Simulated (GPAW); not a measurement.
```xyz
3
Lattice="3.344 0.000 0.000 -1.672 2.896 0.000 0.000 0.000 20.648" Properties=species:S:1:pos:R:3 subject="1T-MnS2 monolayer: simulated STM images" method="GPAW, PAW setups; slab in vacuum (and 1 further level or step)" program="GPAW 26.7.0" settings_of_one_run="mode pw, cutoff 400 eV, PBE, k mesh (12, 12), fermi-dirac smearing, smearing width 0.05 eV, nbands 160, dipole on, probe 6.8 Å, height 3 Å, vac 9 Å, STM (-1, 1) V, collinear spin, starting moments 0 4 0 μB" cost="2 runs, 8.8 min in all on 1 thread of Arm Neoverse V2, shared host (the runs of this entry)" notes="One magnetic start was tried; another order may lie lower. The layer’s cell and atoms come from the relaxation; spin-orbit coupling and temperature are left out." work_function_both_faces="5.74 eV" dipole_along_the_normal="-1.8e-4 e Å" corrugation_at_minus_1_v="0.260 Å" corrugation_at_1_v="0.433 Å"
S     1.672    0.965    9.000
Mn    0.000    0.000   10.324
S     0.000    1.931   11.648
```

[Logs are printed without paths, hosts, clocks, repeated set-up lines and the standing remarks that a program may print on its own settings, such as how far it seeks lower states.]

[Hosts, paths, dates, database ids (printed as entryN), source tags and the programs' standing remarks are cut or masked in the printed files.]
